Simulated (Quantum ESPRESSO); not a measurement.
# 2H-WTe2, 1 layer, stepped through biaxial strain, part 5 of 7

Wanted: a table for 2H-WTe2, 1 layer against biaxial strain, and what can be fitted to it.

Quantum ESPRESSO 7.5; plane-wave DFT, PBE, GBRV ultrasoft pseudopotentials.

So far. Step 6 (Band structure, -4 %): Along this path the valence top lies at K and the conduction bottom between K and Γ. Step 8 (Bands along a path, -4 %): Along this path the valence top lies at K and the conduction bottom between K and Γ.

### 9. Relaxation with pw.x, -3 %

Level of this step: plane-wave DFT, PBE, GBRV ultrasoft pseudopotentials (Quantum ESPRESSO 7.5).

Contents of m1.relax.in:

```
&control
  prefix = 'm1.relax'
  outdir = './out'
  pseudo_dir = './pseudo'
  nstep = 40
  forc_conv_thr = 0.0003
  calculation = 'relax'
  tstress = .true.
/
&system
  ibrav = 0
  nat = 3
  ntyp = 2
  ecutwfc = 50
  ecutrho = 250
  occupations = 'smearing'
  smearing = 'fd'
  degauss = 0.002
/
&electrons
  conv_thr = 1e-09
  mixing_beta = 0.4
  electron_maxstep = 120
  mixing_mode = 'plain'
/
&ions
/
ATOMIC_SPECIES
  Te  127.6000  te_pbe_v1.uspp.F.UPF
  W   183.8400  w_pbe_v1.2.uspp.F.UPF
CELL_PARAMETERS angstrom
  3.46023929000000 0.00000000000000 0.00000000000000
  -1.73011964500000 2.99665512848000 0.00000000000000
  0.00000000000000 0.00000000000000 18.98363184400000
ATOMIC_POSITIONS crystal
  Te  0.333333333300 0.666666666700 0.404200749900
  W   0.000000000000 0.000000000000 0.500000000000
  Te  0.333333333300 0.666666666700 0.595799250100
K_POINTS automatic
  12 12 1 0 0 0
```

On the command line:

```bash
OMP_NUM_THREADS=1 mpirun -n 4 pw.x -nk 4 -in m1.relax.in > m1.relax.out
```

The log of the run:

```text
[banner, memory and clock lines left out]
Program PWSCF v.7.5 starts
[...]
Message from routine setup:
[...]
number of electrons       =        26.00
     number of Kohn-Sham states=           17
     kinetic-energy cutoff     =      50.0000  Ry
     charge density cutoff     =     250.0000  Ry
[...]
number of k points=    19  Fermi-Dirac smearing, width (Ry)=  0.0020
[...]
Dense  grid:    88885 G-vectors     FFT dimensions: (  36,  36, 192)
[...]
negative rho (up, down):  6.257E-02 0.000E+00
     Starting wfcs are   21 randomized atomic wfcs
[...]
negative rho (up, down):  6.476E-02 0.000E+00
[...]
estimated scf accuracy    <       0.19165984 Ry
[...]
negative rho (up, down):  6.490E-02 0.000E+00
[...]
estimated scf accuracy    <       0.45833113 Ry
[...]
negative rho (up, down):  6.694E-02 0.000E+00
[...]
estimated scf accuracy    <       0.00779313 Ry
[...]
negative rho (up, down):  6.737E-02 0.000E+00
[...]
estimated scf accuracy    <       0.00230690 Ry
[...]
negative rho (up, down):  6.772E-02 0.000E+00
[...]
estimated scf accuracy    <       0.00148322 Ry
[...]
negative rho (up, down):  6.766E-02 0.000E+00
[...]
estimated scf accuracy    <       0.00003566 Ry
[...]
negative rho (up, down):  6.758E-02 0.000E+00
[...]
estimated scf accuracy    <       0.00000401 Ry
[...]
negative rho (up, down):  6.751E-02 0.000E+00
[...]
estimated scf accuracy    <       0.00000060 Ry
[...]
negative rho (up, down):  6.748E-02 0.000E+00
[...]
estimated scf accuracy    <       0.00000012 Ry
[...]
negative rho (up, down):  6.748E-02 0.000E+00
[...]
estimated scf accuracy    <       0.00000002 Ry
[...]
negative rho (up, down):  6.748E-02 0.000E+00
[...]
estimated scf accuracy    <          3.8E-09 Ry
[...]
negative rho (up, down):  6.748E-02 0.000E+00
[...]
the Fermi energy is     1.7683 ev
!    total energy              =    -212.13954817 Ry
     estimated scf accuracy    <          1.6E-10 Ry
     smearing contrib. (-TS)   =      -0.00000000 Ry
     internal energy E=F+TS    =    -212.13954817 Ry
[...]
one-electron contribution =    -815.66927009 Ry
     hartree contribution      =     408.90438402 Ry
     xc contribution           =     -70.28687597 Ry
     ewald contribution        =     264.91221387 Ry
     convergence has been achieved in  12 iterations
     negative rho (up, down):  6.748E-02 0.000E+00
[...]
Total force =     0.037935     Total SCF correction =     0.000003
[...]
negative rho (up, down):  6.748E-02 0.000E+00
[...]
negative rho (up, down):  6.750E-02 0.000E+00
[...]
negative rho (up, down):  6.748E-02 0.000E+00
[...]
estimated scf accuracy    <       0.00011411 Ry
[...]
negative rho (up, down):  6.749E-02 0.000E+00
[...]
estimated scf accuracy    <       0.00024837 Ry
[...]
negative rho (up, down):  6.750E-02 0.000E+00
[...]
estimated scf accuracy    <       0.00000698 Ry
[...]
negative rho (up, down):  6.750E-02 0.000E+00
[...]
estimated scf accuracy    <       0.00000123 Ry
[...]
negative rho (up, down):  6.749E-02 0.000E+00
[...]
estimated scf accuracy    <       0.00000007 Ry
[...]
negative rho (up, down):  6.749E-02 0.000E+00
[...]
estimated scf accuracy    <       0.00000004 Ry
[...]
negative rho (up, down):  6.749E-02 0.000E+00
[...]
the Fermi energy is     1.7323 ev
!    total energy              =    -212.14075125 Ry
     estimated scf accuracy    <          2.9E-10 Ry
     smearing contrib. (-TS)   =      -0.00000000 Ry
     internal energy E=F+TS    =    -212.14075125 Ry
[...]
one-electron contribution =    -812.63226837 Ry
     hartree contribution      =     407.39452919 Ry
     xc contribution           =     -70.26500513 Ry
     ewald contribution        =     263.36199306 Ry
     convergence has been achieved in   7 iterations
     negative rho (up, down):  6.749E-02 0.000E+00
[...]
Total force =     0.025575     Total SCF correction =     0.000028
[...]
negative rho (up, down):  6.749E-02 0.000E+00
[...]
negative rho (up, down):  6.752E-02 0.000E+00
[...]
negative rho (up, down):  6.749E-02 0.000E+00
[...]
estimated scf accuracy    <       0.00013891 Ry
[...]
negative rho (up, down):  6.751E-02 0.000E+00
[...]
estimated scf accuracy    <       0.00031706 Ry
[...]
negative rho (up, down):  6.751E-02 0.000E+00
[...]
estimated scf accuracy    <       0.00000909 Ry
[...]
negative rho (up, down):  6.751E-02 0.000E+00
[...]
estimated scf accuracy    <       0.00000157 Ry
[...]
negative rho (up, down):  6.750E-02 0.000E+00
[...]
estimated scf accuracy    <       0.00000010 Ry
[...]
negative rho (up, down):  6.750E-02 0.000E+00
[...]
estimated scf accuracy    <       0.00000006 Ry
[...]
negative rho (up, down):  6.750E-02 0.000E+00
[...]
estimated scf accuracy    <          1.8E-09 Ry
[...]
negative rho (up, down):  6.750E-02 0.000E+00
[...]
estimated scf accuracy    <          3.9E-10 Ry
[...]
negative rho (up, down):  6.750E-02 0.000E+00
[...]
estimated scf accuracy    <          1.8E-10 Ry
[...]
negative rho (up, down):  6.750E-02 0.000E+00
[...]
the Fermi energy is     1.7690 ev
!    total energy              =    -212.14154360 Ry
     estimated scf accuracy    <          1.0E-11 Ry
     smearing contrib. (-TS)   =      -0.00000000 Ry
     internal energy E=F+TS    =    -212.14154360 Ry
[...]
one-electron contribution =    -809.29345637 Ry
     hartree contribution      =     405.73431284 Ry
     xc contribution           =     -70.24133885 Ry
     ewald contribution        =     261.65893879 Ry
     convergence has been achieved in  10 iterations
     negative rho (up, down):  6.750E-02 0.000E+00
[...]
Total force =     0.012497     Total SCF correction =     0.000008
[...]
negative rho (up, down):  6.750E-02 0.000E+00
[...]
negative rho (up, down):  6.752E-02 0.000E+00
[...]
negative rho (up, down):  6.750E-02 0.000E+00
[...]
estimated scf accuracy    <       0.00013136 Ry
[...]
negative rho (up, down):  6.751E-02 0.000E+00
[...]
estimated scf accuracy    <       0.00033865 Ry
[...]
negative rho (up, down):  6.752E-02 0.000E+00
[...]
estimated scf accuracy    <       0.00000718 Ry
[...]
negative rho (up, down):  6.752E-02 0.000E+00
[...]
estimated scf accuracy    <       0.00000135 Ry
[...]
negative rho (up, down):  6.751E-02 0.000E+00
[...]
estimated scf accuracy    <       0.00000006 Ry
[...]
negative rho (up, down):  6.751E-02 0.000E+00
[...]
estimated scf accuracy    <       0.00000003 Ry
[...]
negative rho (up, down):  6.751E-02 0.000E+00
[...]
estimated scf accuracy    <          2.6E-10 Ry
[...]
negative rho (up, down):  6.751E-02 0.000E+00
[...]
the Fermi energy is     1.7304 ev
!    total energy              =    -212.14180130 Ry
     estimated scf accuracy    <          6.0E-11 Ry
     smearing contrib. (-TS)   =      -0.00000000 Ry
     internal energy E=F+TS    =    -212.14180130 Ry
[...]
one-electron contribution =    -806.10455601 Ry
     hartree contribution      =     404.14812619 Ry
     xc contribution           =     -70.21908867 Ry
     ewald contribution        =     260.03371719 Ry
     convergence has been achieved in   8 iterations
     negative rho (up, down):  6.751E-02 0.000E+00
[...]
Total force =     0.000509     Total SCF correction =     0.000012
[...]
negative rho (up, down):  6.751E-02 0.000E+00
[...]
negative rho (up, down):  6.751E-02 0.000E+00
[...]
negative rho (up, down):  6.751E-02 0.000E+00
[...]
estimated scf accuracy    <       0.00000027 Ry
[...]
negative rho (up, down):  6.751E-02 0.000E+00
[...]
estimated scf accuracy    <       0.00000079 Ry
[...]
negative rho (up, down):  6.751E-02 0.000E+00
[...]
estimated scf accuracy    <       0.00000001 Ry
[...]
negative rho (up, down):  6.751E-02 0.000E+00
[...]
estimated scf accuracy    <          2.6E-09 Ry
[...]
negative rho (up, down):  6.751E-02 0.000E+00
[...]
estimated scf accuracy    <          9.1E-11 Ry
[...]
negative rho (up, down):  6.751E-02 0.000E+00
[...]
estimated scf accuracy    <          1.7E-11 Ry
[...]
negative rho (up, down):  6.751E-02 0.000E+00
[...]
the Fermi energy is     1.7288 ev
!    total energy              =    -212.14180174 Ry
     estimated scf accuracy    <          2.7E-13 Ry
     smearing contrib. (-TS)   =      -0.00000000 Ry
     internal energy E=F+TS    =    -212.14180174 Ry
[...]
one-electron contribution =    -805.96894375 Ry
     hartree contribution      =     404.08058748 Ry
     xc contribution           =     -70.21814447 Ry
     ewald contribution        =     259.96469900 Ry
     convergence has been achieved in   7 iterations
     negative rho (up, down):  6.751E-02 0.000E+00
[...]
Total force =     0.000012     Total SCF correction =     0.000001
[...]
negative rho (up, down):  6.751E-02 0.000E+00
[...]
```

Wall time 88 s (4 MPI ranks of Arm Neoverse V1, shared host); peak memory 1.1 GiB; 5.9 min of CPU time.

The steps of the relaxation:

| step | energy less that of the first step (eV) | largest force (eV/Å) |
| --- | --- | --- |
| 1 | 0.0000 | 0.6897 |
| 2 | -0.0164 | 0.4650 |
| 3 | -0.0271 | 0.2272 |
| 4 | -0.0307 | 0.0093 |
| 5 | -0.0307 | 0.0002 |

The atoms that moved most (Å):

| atom | dx | dy | dz | length |
| --- | --- | --- | --- | --- |
| Te1 | 0.000 | 0.000 | -0.045 | 0.045 |
| Te3 | 0.000 | 0.000 | 0.045 | 0.045 |

Final coordinates:

```
CELL_PARAMETERS angstrom
3.46024 0.00000 0.00000
-1.73012 2.99666 0.00000
0.00000 0.00000 18.98363
ATOMIC_POSITIONS crystal
Te 0.33333 0.66667 0.40181
W 0.00000 0.00000 0.50000
Te 0.33333 0.66667 0.59819
```

The relaxation lowers the energy by 10 meV an atom.

Numbers from this step:

- free energy: -2886.3363 eV
- Fermi energy: 1.729 eV

### 10. SCF with pw.x, -3 %

Contents of m1.scf.in:

```
&control
  prefix = 'm1.scf'
  outdir = './out'
  pseudo_dir = './pseudo'
  calculation = 'scf'
  tprnfor = .true.
/
&system
  ibrav = 0
  nat = 3
  ntyp = 2
  ecutwfc = 40
  ecutrho = 200
  occupations = 'smearing'
  smearing = 'fd'
  degauss = 0.002
  nbnd = 17
/
&electrons
  conv_thr = 1e-09
  mixing_beta = 0.4
  electron_maxstep = 120
  mixing_mode = 'plain'
/
ATOMIC_SPECIES
  Te  127.6000  te_pbe_v1.uspp.F.UPF
  W   183.8400  w_pbe_v1.2.uspp.F.UPF
CELL_PARAMETERS angstrom
  3.46023929000000 0.00000000000000 0.00000000000000
  -1.73011964500000 2.99665512848000 0.00000000000000
  0.00000000000000 0.00000000000000 18.98363184400000
ATOMIC_POSITIONS crystal
  Te  0.333333333300 0.666666666700 0.401811099600
  W   0.000000000000 0.000000000000 0.500000000000
  Te  0.333333333300 0.666666666700 0.598188900400
K_POINTS automatic
  12 12 1 0 0 0
```

On the command line:

```bash
OMP_NUM_THREADS=1 mpirun -n 4 pw.x -nk 4 -in m1.scf.in > m1.scf.out
```

The log of the run:

```text
[banner, memory and clock lines left out]
Program PWSCF v.7.5 starts
[...]
Message from routine setup:
[...]
number of electrons       =        26.00
     number of Kohn-Sham states=           17
     kinetic-energy cutoff     =      40.0000  Ry
     charge density cutoff     =     200.0000  Ry
[...]
number of k points=    19  Fermi-Dirac smearing, width (Ry)=  0.0020
[...]
Dense  grid:    63383 G-vectors     FFT dimensions: (  30,  30, 162)
[...]
negative rho (up, down):  6.597E-02 0.000E+00
     Starting wfcs are   21 randomized atomic wfcs
[...]
negative rho (up, down):  6.742E-02 0.000E+00
[...]
estimated scf accuracy    <       0.19600680 Ry
[...]
negative rho (up, down):  6.739E-02 0.000E+00
[...]
estimated scf accuracy    <       0.53458865 Ry
[...]
negative rho (up, down):  6.871E-02 0.000E+00
[...]
estimated scf accuracy    <       0.00794603 Ry
[...]
negative rho (up, down):  6.917E-02 0.000E+00
[...]
estimated scf accuracy    <       0.00220533 Ry
[...]
negative rho (up, down):  6.939E-02 0.000E+00
[...]
estimated scf accuracy    <       0.00124155 Ry
[...]
negative rho (up, down):  6.934E-02 0.000E+00
[...]
estimated scf accuracy    <       0.00004146 Ry
[...]
negative rho (up, down):  6.928E-02 0.000E+00
[...]
estimated scf accuracy    <       0.00000332 Ry
[...]
negative rho (up, down):  6.921E-02 0.000E+00
[...]
estimated scf accuracy    <       0.00000072 Ry
[...]
negative rho (up, down):  6.919E-02 0.000E+00
[...]
estimated scf accuracy    <       0.00000063 Ry
[...]
negative rho (up, down):  6.919E-02 0.000E+00
[...]
estimated scf accuracy    <       0.00000002 Ry
[...]
negative rho (up, down):  6.919E-02 0.000E+00
[...]
estimated scf accuracy    <          9.9E-09 Ry
[...]
negative rho (up, down):  6.919E-02 0.000E+00
[...]
the Fermi energy is     1.7280 ev
!    total energy              =    -212.13661354 Ry
     estimated scf accuracy    <          1.6E-10 Ry
     smearing contrib. (-TS)   =      -0.00000000 Ry
     internal energy E=F+TS    =    -212.13661354 Ry
[...]
one-electron contribution =    -805.95222501 Ry
     hartree contribution      =     404.06979458 Ry
     xc contribution           =     -70.21888216 Ry
     ewald contribution        =     259.96469904 Ry
     convergence has been achieved in  12 iterations
     negative rho (up, down):  6.919E-02 0.000E+00
[...]
Total force =     0.000207     Total SCF correction =     0.000011
[...]
```

The job ended after 18 s (4 MPI ranks; peak memory 0.78 GiB; 70 s of CPU time).

Read from the output:

```
free energy                          : -2886.2657 eV
Fermi energy                         : 1.728 eV
valence top, on the run's zero       : 1.185 eV
conduction bottom, on the run's zero : 2.370 eV
gap by band count                    : 1.185 eV
```

### 11. Self-consistent run, -3 %

Level of this step: plane-wave DFT, PBE, PseudoDojo fully relativistic norm-conserving pseudopotentials (Quantum ESPRESSO 7.5).

m1.soc.in is the input of step 10 with these lines changed:

```diff
@@ -1,3 +1,3 @@
 &control
-  prefix = 'm1.scf'
+  prefix = 'm1.soc'
   outdir = './out'
@@ -11,4 +11,4 @@
   ntyp = 2
-  ecutwfc = 40
-  ecutrho = 200
+  ecutwfc = 68
+  ecutrho = 272
   occupations = 'smearing'
@@ -16,6 +16,8 @@
   degauss = 0.002
-  nbnd = 17
+  noncolin = .true.
+  lspinorb = .true.
+  nbnd = 52
 /
 &electrons
-  conv_thr = 1e-09
+  conv_thr = 1e-07
   mixing_beta = 0.4
@@ -25,4 +27,4 @@
 ATOMIC_SPECIES
-  Te  127.6000  te_pbe_v1.uspp.F.UPF
-  W   183.8400  w_pbe_v1.2.uspp.F.UPF
+  Te  127.6000  Te.dojo-fr-pbe-0.4-standard.upf
+  W   183.8400  W.dojo-fr-pbe-0.4-standard.upf
 CELL_PARAMETERS angstrom
@@ -36,2 +38,2 @@
 K_POINTS automatic
-  12 12 1 0 0 0
+  6 6 1 0 0 0
```

On the command line:

```bash
OMP_NUM_THREADS=1 mpirun -n 4 pw.x -nk 2 -in m1.soc.in > m1.soc.out
```

The log of the run:

```text
[banner, memory and clock lines left out]
Program PWSCF v.7.5 starts
[...]
Message from routine setup:
[...]
number of electrons       =        46.00
     number of Kohn-Sham states=           52
     kinetic-energy cutoff     =      68.0000  Ry
     charge density cutoff     =     272.0000  Ry
[...]
number of k points=     7  Fermi-Dirac smearing, width (Ry)=  0.0020
[...]
Dense  grid:   100701 G-vectors     FFT dimensions: (  36,  36, 192)
[...]
negative rho (up, down):  6.324E-05 0.000E+00
     Starting wfcs are   56 randomized atomic wfcs
[...]
negative rho (up, down):  3.422E-05 0.000E+00
[...]
estimated scf accuracy    <       0.19132321 Ry
[...]
negative rho (up, down):  2.679E-05 0.000E+00
[...]
estimated scf accuracy    <       0.52722122 Ry
[...]
negative rho (up, down):  2.321E-06 0.000E+00
[...]
estimated scf accuracy    <       0.00755670 Ry
[...]
negative rho (up, down):  3.220E-06 0.000E+00
[...]
estimated scf accuracy    <       0.01500082 Ry
[...]
negative rho (up, down):  4.916E-07 0.000E+00
[...]
estimated scf accuracy    <       0.00088975 Ry
[...]
negative rho (up, down):  1.277E-07 0.000E+00
[...]
estimated scf accuracy    <       0.00008051 Ry
[...]
estimated scf accuracy    <       0.00014551 Ry
[...]
estimated scf accuracy    <       0.00000012 Ry
[...]
estimated scf accuracy    <       0.00000280 Ry
[...]
the Fermi energy is     2.8758 ev
!    total energy              =    -571.24283643 Ry
     estimated scf accuracy    <          2.0E-09 Ry
     smearing contrib. (-TS)   =      -0.00000000 Ry
     internal energy E=F+TS    =    -571.24283643 Ry
[...]
one-electron contribution =   -2297.84822944 Ry
     hartree contribution      =    1150.25082851 Ry
     xc contribution           =    -131.78040567 Ry
     ewald contribution        =     708.13497017 Ry
     convergence has been achieved in  10 iterations
[...]
Total force =     0.001713     Total SCF correction =     0.000349
[...]
```

Elapsed: 72 s, on 4 MPI ranks; peak memory 0.85 GiB; 4.8 min of CPU time.

Read from the output:

- free energy: -7772.1547 eV
- Fermi energy: 2.876 eV
- valence top, on the run's zero: 2.417 eV
- conduction bottom, on the run's zero: 3.368 eV
- gap by band count: 0.9512 eV

(Part 5 of 7 ends here.)

[Logs are printed without paths, hosts, clocks, repeated set-up lines and the standing remarks that a program may print on its own settings, such as how far it seeks lower states.]

[Hosts, paths, dates, database ids (printed as entryN), source tags and the programs' standing remarks are cut or masked in the printed files.]

[Maps of the electrostatic potential energy from the unnamed code leave out the sawtooth potential of an applied field or a dipole correction, so their vacuum need not be flat; planar profiles and work functions include it.]
